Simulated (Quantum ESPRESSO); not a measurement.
# Band extrema and thermoelectric coefficients of GeF2 (invented, fluorite type), part 5 of 7

Aim: where do the bands of GeF2 (invented, fluorite type) have their extrema, how heavy are electrons and holes, and what Seebeck coefficient follows?

Quantum ESPRESSO 7.5; DFT LDA, scalar-relativistic, plane waves, GBRV ultrasoft pseudopotentials.

So far, gap on the ground-state mesh (eV): step 2 (a first look on a coarse mesh) 3.12; step 3 (relaxation) 3.67. The relaxed cell has a = 5.365 Å (conventional setting).

**7. Search between mesh points**

An extremum need not lie on a mesh point. Small steps around each candidate give slope and curvature, and a Newton step moves towards the true extremum.

File bands.in:

```
&CONTROL
  verbosity = 'high'
  calculation = 'bands'
  prefix      = 'x'
  outdir      = './tmp'
  pseudo_dir  = './pseudo'
/
&SYSTEM
  nbnd = 23
  ibrav       = 0
  nat         = 3
  ntyp        = 2
  ecutwfc     = 45.0
  ecutrho     = 270.0
  occupations = 'fixed'
/
&ELECTRONS
  diago_full_acc = .true.
  diago_thr_init = 1.0d-9
  conv_thr         = 1.0d-12
  mixing_beta      = 0.7
  electron_maxstep = 100
/
ATOMIC_SPECIES
 Ge     72.6300  Ge.upf
 F      18.9984  F.upf
CELL_PARAMETERS angstrom
     0.000000000    2.682454657    2.682454657
     2.682454657    0.000000000    2.682454657
     2.682454657    2.682454657    0.000000000
ATOMIC_POSITIONS crystal
 Ge     0.000000000   0.000000000   0.000000000
 F      0.250000000   0.250000000   0.250000000
 F      0.750000000   0.750000000   0.750000000
K_POINTS crystal
 38
   0.000000000  0.388888889  0.388888889 1
   0.000000000  0.412945150  0.412945150 1
   0.024056261  0.388888889  0.412945150 1
   0.024056261  0.412945150  0.388888889 1
   0.017010345  0.405899234  0.422909580 1
  -0.017010345  0.405899234  0.388888889 1
   0.017010345  0.422909580  0.405899234 1
  -0.017010345  0.388888889  0.405899234 1
      [... 30 more points cut here ...]
```

Command:

```sh
OMP_NUM_THREADS=1 mpirun -n 4 pw.x -nk 4 -in bands.in > bands.out
```

The log of the run:

```text
[banner, memory and clock lines left out]
Program PWSCF v.7.5

     Atomic positions and unit cell read from directory:
     ./tmp/x.save/

     Message from routine setup:
     using ibrav=0 with symmetry is DISCOURAGED, use correct ibrav instead

     G-vector sticks info

     bravais-lattice index     =            0
     lattice parameter (alat)  =       7.1688  a.u.
     unit-cell volume          =     260.5096 (a.u.)^3
     number of atoms/cell      =            3
     number of atomic types    =            2
     number of electrons       =        28.00
     number of Kohn-Sham states=           23
     kinetic-energy cutoff     =      45.0000  Ry
     charge density cutoff     =     270.0000  Ry
     Exchange-correlation=  SLA  PZ   NOGX NOGC
                           (   1   1   0   0   0   0   0)

     celldm(1)=   7.168797  celldm(2)=   0.000000  celldm(3)=   0.000000
     celldm(4)=   0.000000  celldm(5)=   0.000000  celldm(6)=   0.000000

     crystal axes: (cart. coord. in units of alat)
               a(1) = (   0.000000   0.707107   0.707107 )
               a(2) = (   0.707107   0.000000   0.707107 )
               a(3) = (   0.707107   0.707107   0.000000 )

     reciprocal axes: (cart. coord. in units 2 pi/alat)
               b(1) = ( -0.707107  0.707107  0.707107 )
               b(2) = (  0.707107 -0.707107  0.707107 )
               b(3) = (  0.707107  0.707107 -0.707107 )

     PseudoPot. # 1 for Ge read from file:
     ./pseudo/Ge.upf
     Pseudo is Ultrasoft + core correction, Zval = 14.0
     Using radial grid of  873 points,  6 beta functions with:
                l(1) =   0
                l(2) =   0
                l(3) =   1
                l(4) =   1
                l(5) =   2
                l(6) =   2
     Q(r) pseudized with  8 coefficients,  rinner =    1.400   1.400   1.400
                                                       1.400   1.400

     PseudoPot. # 2 for F  read from file:
     ./pseudo/F.upf
     Pseudo is Ultrasoft, Zval =  7.0
     Using radial grid of  799 points,  4 beta functions with:
                l(1) =   0
                l(2) =   0
                l(3) =   1
                l(4) =   1
     Q(r) pseudized with  8 coefficients,  rinner =    0.950   0.950   0.950

     atomic species   valence    mass     pseudopotential
     Ge               14.00    72.63000     Ge( 1.00)
     F                 7.00    18.99840     F ( 1.00)

     48 Sym. Ops., with inversion, found

   Cartesian axes

     site n.     atom                  positions (alat units)
         1        Ge     tau(   1) = (   0.0000000   0.0000000   0.0000000  )
         2        F      tau(   2) = (   0.3535534   0.3535534   0.3535534  )
         3        F      tau(   3) = (   1.0606602   1.0606602   1.0606602  )

   Crystallographic axes

     site n.     atom                  positions (cryst. coord.)
         1        Ge     tau(   1) = (  0.0000000  0.0000000  0.0000000  )
         2        F      tau(   2) = (  0.2500000  0.2500000  0.2500000  )
         3        F      tau(   3) = (  0.7500000  0.7500000  0.7500000  )

     number of k points=    38
                       cart. coord. in units 2pi/alat
        k(    1) = (   0.5499719  -0.0000000   0.0000000), wk =   0.0526316
        k(    2) = (   0.5839926   0.0000000  -0.0000000), wk =   0.0526316
        k(    3) = (   0.5499719   0.0340207   0.0000000), wk =   0.0526316
        k(    4) = (   0.5499719   0.0000000   0.0340207), wk =   0.0526316
        k(    5) = (   0.5740282   0.0240563  -0.0000000), wk =   0.0526316
        k(    6) = (   0.5740282  -0.0240563  -0.0000000), wk =   0.0526316
        [...]

                       cryst. coord.
        k(    1) = (   0.0000000   0.3888889   0.3888889), wk =   0.0526316
        k(    2) = (  -0.0000000   0.4129451   0.4129451), wk =   0.0526316
        k(    3) = (   0.0240563   0.3888889   0.4129451), wk =   0.0526316
        k(    4) = (   0.0240563   0.4129451   0.3888889), wk =   0.0526316
        k(    5) = (   0.0170103   0.4058992   0.4229096), wk =   0.0526316
        k(    6) = (  -0.0170103   0.4058992   0.3888889), wk =   0.0526316
        [...]

     Dense  grid:    19579 G-vectors     FFT dimensions: (  40,  40,  40)

     Smooth grid:    10777 G-vectors     FFT dimensions: (  32,  32,  32)

     Dynamical RAM for                 wfc:       0.47 MB

     Dynamical RAM for     wfc (w. buffer):       0.47 MB

     Dynamical RAM for           str. fact:       0.60 MB

     Dynamical RAM for           local pot:       0.00 MB

     Dynamical RAM for          nlocal pot:       0.69 MB

     Dynamical RAM for                qrad:       2.64 MB

     Dynamical RAM for          rho,v,vnew:       2.36 MB

     Dynamical RAM for           G-vectors:       1.20 MB

     Dynamical RAM for          h,s,v(r/c):       0.10 MB

     Dynamical RAM for          <psi|beta>:       0.01 MB

     Dynamical RAM for                 psi:       0.93 MB

     Dynamical RAM for                hpsi:       0.93 MB

     Dynamical RAM for                spsi:       0.93 MB

     Dynamical RAM for      wfcinit/wfcrot:       0.94 MB

     Dynamical RAM for           addusdens:      14.26 MB

     The potential is recalculated from file :
     ./tmp/x.save/charge-density

     Starting wfcs are   17 randomized atomic wfcs +    6 random wfcs

     Band Structure Calculation
     Davidson diagonalization with overlap

     Computing kpt #:     1  of    10 on this pool

     Computing kpt #:     2  of    10 on this pool

     Computing kpt #:     3  of    10 on this pool

     Computing kpt #:     4  of    10 on this pool

     Computing kpt #:     5  of    10 on this pool

     Computing kpt #:     6  of    10 on this pool

     Computing kpt #:     7  of    10 on this pool

     Computing kpt #:     8  of    10 on this pool

     Computing kpt #:     9  of    10 on this pool

     Computing kpt #:    10  of    10 on this pool

     ethr =  1.00E-09,  avg # of iterations = 19.9

     End of band structure calculation

          k = 0.5500-0.0000 0.0000 (  1327 PWs)   bands (ev):

   -18.1796 -18.0512 -18.0462 -18.0462 -18.0419 -16.6429 -15.9451  -2.5236
    -0.0233  -0.0233   2.7181   2.7181   2.7338   4.7430   8.9570  12.4449
    12.4449  14.3921  20.3065  22.6207  24.4743  24.4743  25.0609

          k = 0.5840 0.0000-0.0000 (  1330 PWs)   bands (ev):

   -18.1858 -18.0515 -18.0455 -18.0455 -18.0417 -16.6153 -15.9516  -2.6350
    -0.0684  -0.0684   2.7378   2.7378   2.8258   4.8113   8.9579  12.5233
    12.5233  14.1668  20.1347  23.0013  24.4640  24.4640  25.8061

          k = 0.5500 0.0340 0.0000 (  1327 PWs)   bands (ev):

   -18.1791 -18.0512 -18.0473 -18.0462 -18.0420 -16.6393 -15.9483  -2.5216
    -0.0306  -0.0107   2.6922   2.7181   2.7333   4.7549   8.9801  12.4276
    12.4425  14.4034  20.3303  22.5205  24.4831  24.5143  24.9680

          k = 0.5500 0.0000 0.0340 (  1327 PWs)   bands (ev):

   -18.1791 -18.0512 -18.0473 -18.0462 -18.0420 -16.6393 -15.9483  -2.5216
    -0.0306  -0.0107   2.6922   2.7181   2.7333   4.7549   8.9801  12.4276
    12.4425  14.4034  20.3303  22.5205  24.4831  24.5143  24.9680

     [... levels at further points cut ...]
          k =-0.2750-0.3776 0.4562 (  1335 PWs)   bands (ev):

   -18.1647 -18.0662 -18.0544 -18.0453 -18.0426 -16.3975 -16.2476  -1.9432
     0.4468   0.9858   1.1516   1.9408   2.0448   5.2761  10.2085  11.7347
    12.0125  16.9779  19.1224  20.6671  20.9329  24.5225  24.9173

     XML data file, pseudopotentials, collected wavefunctions
```

The job ended after 2.5 s (4 MPI ranks of Arm Neoverse V1, shared host; peak memory 0.08 GiB; 9.8 s of CPU time).

**8. Search between mesh points**

bands.in, as its differences from that of step 7:

```diff
@@ -36,10 +36,10 @@
  38
-   0.000000000  0.388888889  0.388888889 1
-   0.000000000  0.412945150  0.412945150 1
-   0.024056261  0.388888889  0.412945150 1
-   0.024056261  0.412945150  0.388888889 1
-   0.017010345  0.405899234  0.422909580 1
-  -0.017010345  0.405899234  0.388888889 1
-   0.017010345  0.422909580  0.405899234 1
-  -0.017010345  0.388888889  0.405899234 1
+   0.000000000  0.398368694  0.398368694 1
+   0.000000000  0.406387447  0.406387447 1
+   0.008018754  0.398368694  0.406387447 1
+   0.008018754  0.406387447  0.398368694 1
+   0.005670115  0.404038809  0.409708924 1
+  -0.005670115  0.404038809  0.398368694 1
+   0.005670115  0.409708924  0.404038809 1
+  -0.005670115  0.398368694  0.404038809 1
       [... 30 more points cut here ...]
```

The log of the run:

```text
[banner, memory and clock lines left out]
Program PWSCF v.7.5

     Atomic positions and unit cell read from directory:
     ./tmp/x.save/

     Message from routine setup:
     using ibrav=0 with symmetry is DISCOURAGED, use correct ibrav instead

     G-vector sticks info

     bravais-lattice index     =            0
     lattice parameter (alat)  =       7.1688  a.u.
     unit-cell volume          =     260.5096 (a.u.)^3
     number of atoms/cell      =            3
     number of atomic types    =            2
     number of electrons       =        28.00
[...]
k = 0.5634 0.0113 0.0000 (  1325 PWs)   bands (ev):

[...]
12.4776  14.2995  20.2373  22.7552  24.4713  24.4757  25.3430

          k = 0.5634 0.0000 0.0113 (  1325 PWs)   bands (ev):

[...]
12.4776  14.2995  20.2373  22.7552  24.4713  24.4757  25.3430

     [... levels at further points cut ...]
          k =-0.3111-0.3616 0.4041 (  1340 PWs)   bands (ev):

   -18.1699 -18.0584 -18.0555 -18.0435 -18.0425 -16.3950 -16.2650  -1.8335
     0.6337   1.0864   1.1366   1.7553   1.8053   5.2908  10.1432  11.8768
    11.9541  17.7999  18.9892  19.7626  20.6214  24.9596  25.0640

     XML data file, pseudopotentials, collected wavefunctions
```

Run time: 2.6 s. Hardware: 4 MPI ranks; peak memory 0.08 GiB.

[end of part 5 of 7]

[Launcher and loader lines and one remark on files are left out of these logs.]

[Logs are printed without paths, hosts, clocks, repeated set-up lines and the standing remarks that a program may print on its own settings, such as how far it seeks lower states.]

[Hosts, paths, dates, database ids (printed as entryN), source tags and the programs' standing remarks are cut or masked in the printed files.]
